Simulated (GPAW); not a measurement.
# PtSeS (1T multilayer): G0W0 on several meshes in GPAW

How does the mesh move the gap of PtSeS (1T multilayer)?

Main program and level: GPAW 26.7.0; LDA and many-body steps on it, plane waves.

## Step 1: The starting structure

The cell holds 6 atoms: 2 Pt, 2 S and 2 Se. Cell: a = 3.617 Å, b = 3.617 Å, c = 19.200 Å, α = 90.0°, β = 90.0°, γ = 120.0°. It derives from PtSeS. Vacuum lies along c.

As a file:

```xyz
6
Lattice="3.6170 0.0000 0.0000 -1.8085 3.1324 0.0000 0.0000 0.0000 19.2000" Properties=species:S:1:pos:R:3
Pt    0.0000    0.0000    7.2916
S     0.0000    2.0883    8.4570
Se    1.8085    1.0441    5.9709
Pt    0.0000    0.0000   11.9960
S     0.0000    2.0883   13.1757
Se    1.8085    1.0441   10.7078
```

The structure was relaxed with LDA. The runs that relaxed it are not among those shown. Spin-orbit coupling is left out unless a step names it.

## Step 2: Empty states on the mesh, 9×9×1 mesh, 363 bands

This step: GPAW 26.7.0; DFT, LDA, plane waves, PAW.

The sums over transitions need many empty states on a uniform mesh; this step solves for them.

Contents of run.py:

```python
import json
import numpy as np
from gpaw.mpi import world
from gpaw import GPAW

calc = GPAW('gs.gpw').fixed_density(kpts={'size': (9, 9, 1), 'gamma': True},
    parallel={'domain': 1, 'band': 1},
    txt='nscf.txt')
calc.diagonalize_full_hamiltonian(nbands=363)
calc.write('full.gpw', mode='all')
res = {}
kpts = calc.get_ibz_k_points()
res['kpts'] = kpts
res['eigenvalues'] = [calc.get_eigenvalues(kpt=k) for k in range(len(kpts))]
res['n_electrons'] = calc.get_number_of_electrons()

if world.rank == 0:
    with open('result.json', 'w') as f:
        json.dump(res, f, default=lambda x: x.tolist())
```

Command:

```bash
$ mpirun -n 8 gpaw python run.py
```

Numbers of over 12 decimals in the logs are rounded to 6 here.

The program printed:

```text
Diagonalizing LCAO Hamiltonian
Converting LCAO to pw mode
convergence criteria:
- Maximum integral of absolute [eigenst]ate change: 4e-08 eV^2 / valence electron
maximum number of iterations: 100

SCF iterations
|iter     |     time |      energy | eigst |  dens |
|iter:   1|  |             | +0.54 |       |
|iter:   2|  |             | -0.50 |       |
|iter:   3|  |             | -1.09 |       |
[...]
|iter:  22|  |             | -6.89 |       |
|iter:  23|  |             | -6.96 |       |
|iter:  24|  |             | -7.53c|       |
SCF steps: 24
  __  _  _
 | _ |_)|_||  |
 |__||  | ||/\| - 26.7.0

Input parameters:
  mode=PW(ecut=450.000000),
  convergence={'density': 1e-06, 'bands': -3},
  gpts=array([18, 18, 96]),
  kpts=MonkhorstPack(size=(9, 9, 1), gamma=True),
  maxiter=100,
  nbands=37,
  occupations=Occupations(name='fermi-dirac', width=0.001, fixmagmom=False),
  parallel={'domain': 1, 'band': 1},
  xc=XC(name='LDA')
Matrix size: 4711x4711
# Writing to full.gpw (mode='all')
  [... matrices ...]

timing:  # [seconds]
  Total: 374.230  # ━━━━━━━━━━━━━━━━━━━━━━━━━━━━━━━━━━━━━━━━━━━━━━━━━━━━━━━━━
```

The job ended after 6.8 min (8 MPI ranks of Arm Neoverse V1, shared host; peak memory 13 GiB; 43 min of CPU time).

Numbers from this step:

```yaml
gap: 0.2711 eV
k_of_the_valence_top: 0.1111, 0, 0
k_of_the_conduction_bottom: 0.3333, 0.3333, 0
least_direct_gap: 0.8343 eV
k_points_computed: 12
lowest_point_of_the_top_converged_band_above_the_valence_top: 71.8672 eV
```

On this mesh the gap is 0.271 eV.

## Step 3: 9×9×1

Now the one-shot GW correction: screening in the RPA, then the self-energy of the levels asked for.

This step: G0W0 on LDA, plane waves, PAW.

Contents of run.py:

```python
import json
import numpy as np
from gpaw.mpi import world
from gpaw.response.g0w0 import G0W0

gw = G0W0('full.gpw',
    filename='gw',
    kpts=[0, 1, 2, 6],
    bands=(26, 30),
    ecut=48,
    nbands=164,
    truncation='2D',
    integrate_gamma='sphere',
    q0_correction=True,
    frequencies={'type': 'nonlinear', 'domega0': 0.15, 'omega2': 15.0},
    eta=0.1,
    nblocksmax=True)
gw.calculate()
res = {mode: {k: v for k, v in r.items() if k != 'sigma_eskwn'}
       for mode, r in gw.all_results.items()}

if world.rank == 0:
    with open('result.json', 'w') as f:
        json.dump(res, f, default=lambda x: x.tolist())
```

Command:

```bash
$ mpirun -n 8 gpaw python run.py
```

The program printed:

```text
Using integrator: PointIntegrator
NonLinearFrequencyDescriptor(from 0.000 to 95.411 eV, 176 points)
Nonperiodic BCs:  [False False  True]
Using integrator: PointIntegrator
NonLinearFrequencyDescriptor(from 0.000 to 95.411 eV, 176 points)
Nonperiodic BCs:  [False False  True]
Applying analytical 2D correction to W:
    Evaluating Gamma point contribution to W on a 23x23x1 grid
  ___  _ _ _
 |   || | | |
 | | || | | |
 |__ ||_____|
 |___|

BZ k-points: Symmetries present (total): 6

  [... matrices ...]
81 k-points: 9 x 9 x 1 Monkhorst-Pack grid
12 k-points in the irreducible part of the Brillouin zone
       k-points in crystal coordinates                weights
   0:     0.00000000    0.00000000    0.00000000          1/81
   1:     0.11111111    0.00000000    0.00000000          6/81
   2:     0.22222222   -0.11111111    0.00000000          6/81
   3:     0.22222222    0.00000000    0.00000000          6/81
   4:     0.33333333   -0.11111111    0.00000000         12/81
   5:     0.33333333    0.00000000    0.00000000          6/81
   6:     0.33333333    0.33333333    0.00000000          2/81
   7:     0.44444444   -0.22222222    0.00000000          6/81
   8:     0.44444444   -0.11111111    0.00000000         12/81
   9:     0.44444444    0.00000000    0.00000000          6/81
          ...
  11:     0.44444444    0.44444444    0.00000000          6/81

Distributing spins, k-points and bands (1 x 4 x 4) over 1 process
Number of blocks: 8

Quasi particle states:
k-points (IBZ indices): [0, 1, 2, 6]
Band range: (26, 30)
  [... matrices ...]
Computational parameters:
Plane wave cut-off: 48 eV
Number of bands: 164
Coulomb cutoff: 2D
Broadening: 0.1 eV

fxc modes: GW
Kernel: RPA
Using full-frequency real axis integration
Summing all q:

Calculating screened Coulomb potential
2D Coulomb truncation
NonLinearFrequencyDescriptor(from 0.000 to 95.411 eV, 176 points)
Removing empty qpoint cache files...

Calculating chi0 body with:
    Ground state adapter containing:
    Number of spins: 1
    Number of kpoints: 81
    Number of irreducible kpoints: 12
    Number of completely occupied states: 28
    Number of partially occupied states: 28
    Occupied states memory: 13.2890625 M / cpu

    Linear response parametrization:
    q_c: [0.0, 0.0, 0.0]
    Number of frequency points: 176
    Planewave cutoff: 48.0
    Number of bands: 164
    Number of planewaves: 153
    Broadening (eta): 0.1
    comm.size: 8
    kncomm.size: 1
    blockcomm.size: 8

    Memory estimate of potentially large arrays:
        chi0_wGG: 7.858246 M / cpu
Integrating chi0 body.

Symmetries of q_c:
    Direct symmetries (Uq -> q): 6
    Indirect symmetries (TUq -> q): 6
In total 12 allowed symmetries.

  [... matrices ...]
12 groups of equivalent kpoints. 85.185185% reduction.

Integral kind: spectral function
Integrating chi0 head and wings.

Symmetries of q_c:
    Direct symmetries (Uq -> q): 6
    Indirect symmetries (TUq -> q): 6
In total 12 allowed symmetries.

  [... matrices ...]
12 groups of equivalent kpoints. 85.185185% reduction.

Integral kind: spectral function wings

Calculating chi0 body with:
    Ground state adapter containing:
    Number of spins: 1
    Number of kpoints: 81
    Number of irreducible kpoints: 12
    Number of completely occupied states: 28
    Number of partially occupied states: 28
    Occupied states memory: 13.2890625 M / cpu

[... the further q-points ...]

Results:
f:      Occupation numbers
eps:     KS-eigenvalues [eV]
vxc:     KS vxc [eV]
exx:     Exact exchange [eV]
sigma:   Self-energies [eV]
dsigma:  Self-energy derivatives
Z:       Renormalization factors
qp:      QP-energies [eV]

k-point 0 (0): (0.000, 0.000, 0.000)                GW
band       f     eps     vxc     exx   sigma  dsigma       Z      qp
                                                                   GW
  26   1.000   0.593 -16.697 -18.126   1.863  -0.403   0.713   0.903
  27   1.000   1.347 -16.513 -17.185   1.212  -0.389   0.720   1.736
  28   0.000   3.394 -20.781 -17.137  -1.995  -0.192   0.839   4.776
  29   0.000   3.394 -20.781 -17.137  -1.995  -0.192   0.839   4.776

k-point 1 (1): (0.111, 0.000, 0.000)                GW
band       f     eps     vxc     exx   sigma  dsigma       Z      qp
                                                                   GW
  26   1.000   0.703 -18.207 -20.395   2.581  -0.423   0.703   0.979
  27   1.000   1.609 -17.993 -18.808   1.420  -0.380   0.725   2.048
[...]
k-point 2 (2): (0.222, -0.111, 0.000)                GW
band       f     eps     vxc     exx   sigma  dsigma       Z      qp
                                                                   GW
[...]
k-point 3 (6): (0.333, 0.333, 0.000)                GW
band       f     eps     vxc     exx   sigma  dsigma       Z      qp
                                                                   GW
[...]
27   1.000   0.108 -21.444 -24.751   3.769  -0.444   0.693   0.427
  28   0.000   1.880 -20.490 -16.934  -2.052  -0.389   0.720   2.964
  29   0.000   2.409 -21.111 -17.338  -2.156  -0.389   0.720   3.573
```

It took 8.5 min on 8 MPI ranks; peak memory 4.4 GiB.

Numbers from this step:

* G0W0 gap on the mesh: 0.9163 eV
* least direct G0W0 gap on the computed points: 1.444 eV
* Z at the valence top: 0.7246
* Z at the conduction bottom: 0.7201
* starting gap on the mesh: 0.2711 eV
* k of the valence top: 0.1111, 0, 0
* k of the conduction bottom: 0.3333, 0.3333, 0

The gap on the mesh goes from 0.27 eV to 0.92 eV, a correction of +0.65 eV.

## Step 4: Empty states on the mesh, 6×6×1 mesh, 174 bands

This step: DFT, LDA, plane waves, PAW.

Contents of run.py:

```python
import json
import numpy as np
from gpaw.mpi import world
from gpaw import GPAW

calc = GPAW('gs.gpw').fixed_density(kpts={'size': (6, 6, 1), 'gamma': True},
    nbands=203,
    convergence={'bands': 174},
    update_fermi_level=True,
    txt='nscf.txt')
calc.write('full.gpw', mode='all')
res = {}
kpts = calc.get_ibz_k_points()
res['kpts'] = kpts
res['eigenvalues'] = [calc.get_eigenvalues(kpt=k) for k in range(len(kpts))]
res['n_electrons'] = calc.get_number_of_electrons()

if world.rank == 0:
    with open('result.json', 'w') as f:
        json.dump(res, f, default=lambda x: x.tolist())
```

Command:

```bash
$ mpirun -n 8 gpaw python run.py
```

The program printed:

```text
Diagonalizing LCAO Hamiltonian
Converting LCAO to pw mode
convergence criteria:
- Maximum integral of absolute [eigenst]ate change: 4e-08 eV^2 / valence electron
maximum number of iterations: 100

SCF iterations
|iter     |     time |      energy | eigst |  dens |
|iter:   1|  |             | +3.84 |       |
|iter:   2|  |             | +2.63 |       |
|iter:   3|  |             | +1.52 |       |
[...]
|iter:  16|  |             | -6.83 |       |
|iter:  17|  |             | -7.09 |       |
|iter:  18|  |             | -7.51c|       |
SCF steps: 18
  __  _  _
 | _ |_)|_||  |
 |__||  | ||/\| - 26.7.0

Input parameters:
  mode=PW(ecut=450.000000),
  convergence={'bands': 174},
  gpts=array([18, 18, 96]),
  kpts=MonkhorstPack(size=(6, 6, 1), gamma=True),
  maxiter=100,
  nbands=203,
  occupations=Occupations(name='fermi-dirac', width=0.001, fixmagmom=False),
  parallel={},
  xc=XC(name='LDA')
# Writing to full.gpw (mode='all')
  [... matrices ...]

timing:  # [seconds]
  Total: 0.112  # ━━━━━━━━━━━━━━━━━━━━━━━━━━━━━━━━━━━━━━━━━━━━━━━━━━━━━━━━━━━
```

The job ended after 74 s (8 MPI ranks; peak memory 1.7 GiB; 7.2 min of CPU time).

Numbers from this step:

* gap: 0.5335 eV
* k of the valence top: 0, 0, 0
* k of the conduction bottom: 0.3333, 0.3333, 0
* least direct gap: 1.260 eV
* k points computed: 7
* lowest point of the top converged band, above the valence top: 41.74 eV

On this mesh the gap is 0.534 eV.

## Step 5: 6×6×1

This step: G0W0 on LDA, plane waves, PAW.

Contents of run.py:

```python
import json
import numpy as np
from gpaw.mpi import world
from gpaw.response.g0w0 import G0W0

gw = G0W0('full.gpw',
    filename='gw',
    kpts=[0, 1, 4],
    bands=(26, 30),
    ecut=48,
    nbands=164,
    truncation='2D',
    integrate_gamma='sphere',
    q0_correction=True,
    frequencies={'type': 'nonlinear', 'domega0': 0.15, 'omega2': 15.0},
    eta=0.1,
    nblocksmax=True)
gw.calculate()
res = {mode: {k: v for k, v in r.items() if k != 'sigma_eskwn'}
       for mode, r in gw.all_results.items()}

if world.rank == 0:
    with open('result.json', 'w') as f:
        json.dump(res, f, default=lambda x: x.tolist())
```

Command:

```bash
$ mpirun -n 8 gpaw python run.py
```

The program printed:

```text
Using integrator: PointIntegrator
NonLinearFrequencyDescriptor(from 0.000 to 95.411 eV, 176 points)
Nonperiodic BCs:  [False False  True]
Using integrator: PointIntegrator
NonLinearFrequencyDescriptor(from 0.000 to 95.411 eV, 176 points)
Nonperiodic BCs:  [False False  True]
Applying analytical 2D correction to W:
    Evaluating Gamma point contribution to W on a 33x33x1 grid
  ___  _ _ _
 |   || | | |
 | | || | | |
 |__ ||_____|
 |___|

BZ k-points: Symmetries present (total): 6

  [... matrices ...]
36 k-points: 6 x 6 x 1 Monkhorst-Pack grid + [1/12,1/12,0.000000]
7 k-points in the irreducible part of the Brillouin zone
       k-points in crystal coordinates                weights
   0:     0.00000000    0.00000000    0.00000000          1/36
   1:     0.16666667    0.00000000    0.00000000          6/36
   2:     0.33333333   -0.16666667    0.00000000          6/36
   3:     0.33333333    0.00000000    0.00000000          6/36
   4:     0.33333333    0.33333333    0.00000000          2/36
   5:     0.50000000    0.33333333    0.00000000         12/36
   6:     0.50000000    0.50000000    0.00000000          3/36

Distributing spins, k-points and bands (1 x 3 x 4) over 1 process
Number of blocks: 8

Quasi particle states:
k-points (IBZ indices): [0, 1, 4]
Band range: (26, 30)
  [... matrices ...]
Computational parameters:
Plane wave cut-off: 48 eV
Number of bands: 164
Coulomb cutoff: 2D
Broadening: 0.1 eV

fxc modes: GW
Kernel: RPA
Using full-frequency real axis integration
Summing all q:

Calculating screened Coulomb potential
2D Coulomb truncation
NonLinearFrequencyDescriptor(from 0.000 to 95.411 eV, 176 points)
Removing empty qpoint cache files...

Calculating chi0 body with:
    Ground state adapter containing:
    Number of spins: 1
    Number of kpoints: 36
[...]
comm.size: 8
    kncomm.size: 1
    blockcomm.size: 8

    Memory estimate of potentially large arrays:
        chi0_wGG: 7.858246 M / cpu
Integrating chi0 body.

Symmetries of q_c:
    Direct symmetries (Uq -> q): 6
    Indirect symmetries (TUq -> q): 6
In total 12 allowed symmetries.

  [... matrices ...]
7 groups of equivalent kpoints. 80.555556% reduction.

Integral kind: spectral function
Integrating chi0 head and wings.

Symmetries of q_c:
    Direct symmetries (Uq -> q): 6
    Indirect symmetries (TUq -> q): 6
In total 12 allowed symmetries.

  [... matrices ...]
7 groups of equivalent kpoints. 80.555556% reduction.

Integral kind: spectral function wings

Calculating chi0 body with:
    Ground state adapter containing:
    Number of spins: 1
    Number of kpoints: 36
    Number of irreducible kpoints: 7
    Number of completely occupied states: 28
    Number of partially occupied states: 28
[... the further q-points ...]

Results:
f:      Occupation numbers
eps:     KS-eigenvalues [eV]
vxc:     KS vxc [eV]
exx:     Exact exchange [eV]
sigma:   Self-energies [eV]
dsigma:  Self-energy derivatives
Z:       Renormalization factors
qp:      QP-energies [eV]

k-point 0 (0): (0.000, 0.000, 0.000)                GW
band       f     eps     vxc     exx   sigma  dsigma       Z      qp
                                                                   GW
  26   1.000   0.593 -16.697 -18.122   1.856  -0.381   0.724   0.905
  27   1.000   1.347 -16.513 -16.960   1.059  -0.365   0.732   1.795
  28   0.000   3.394 -20.781 -17.215  -1.945  -0.194   0.838   4.751
[...]
k-point 1 (1): (0.167, 0.000, 0.000)                GW
band       f     eps     vxc     exx   sigma  dsigma       Z      qp
                                                                   GW
[...]
k-point 2 (4): (0.333, 0.333, 0.000)                GW
band       f     eps     vxc     exx   sigma  dsigma       Z      qp
                                                                   GW
[...]
28   0.000   1.880 -20.490 -16.938  -2.054  -0.368   0.731   2.975
  29   0.000   2.409 -21.111 -17.355  -2.140  -0.369   0.731   3.590
```

Run time: 99 s. Hardware: 8 MPI ranks; peak memory 3.3 GiB.

This step gave:

* G0W0 gap on the points computed: 1.180 eV
* least direct G0W0 gap on the computed points: 1.860 eV
* Z at the valence top: 0.7324
* Z at the conduction bottom: 0.7313
* starting gap on the mesh: 0.5335 eV
* k of the valence top: 0, 0, 0
* k of the conduction bottom: 0.3333, 0.3333, 0

Against G0W0 in GPAW (9×9×1 mesh, 164 bands, screening to 48 eV, full frequency, Hilbert transform), the gap moves by +0.264 eV.

## Step 6: The runs together

Times are wall times on 8 MPI ranks of Arm Neoverse V1, shared host, good to a factor of about two.

| run | mesh | bands | screening cutoff (eV) | DFT gap (eV) | gap on the mesh (eV) | direct (eV) | time |
| --- | --- | --- | --- | --- | --- | --- | --- |
| 9×9×1 | 9×9×1 | 164 | 48 | 0.271 | 0.916 | 1.444 | 8.5 min |
| 6×6×1 | 6×6×1 | 164 | 48 | 0.534 | 1.180 | 1.860 | 99 s |

## Step 7: What came out

```yaml
9x9x1: 0.916 eV
6x6x1: 1.180 eV
known_limits: not at the basis limit; no spin polarisation; d states lean on the start; no spin-orbit coupling
```

What this shows: 6×6×1: +0.264 eV against 9×9×1, +0.262 eV of it in the start. Bands and cutoff are finite, so the gap is not at the basis limit. The miss can reach some tenths of an eV and take either sign; the mesh is an error of its own. These stock PAW sets were not made for GW; the filled d or f shell of Se lies in the frozen core, which bears on start and correction. The runs have no spin polarisation. For a closed low-spin shell that is the natural state; where a d or f shell is open it is a constraint, and the gap is then not the crystal's own. With d states at the gap, one-shot GW leans hard on its start. The many-body steps are scalar-relativistic: spin-orbit coupling is not in them.

[Paths, hosts, dates, memory and timing lines, banners, echoed tables and standing remarks are left out of the program output.]

[Logs are printed without paths, hosts, clocks, repeated set-up lines and the standing remarks that a program may print on its own settings, such as how far it seeks lower states.]

[Runs of the session that timed out or met a known fault of the program may be left out.]

[Hosts, paths, dates, database ids (printed as entryN), source tags and the programs' standing remarks are cut or masked in the printed files.]
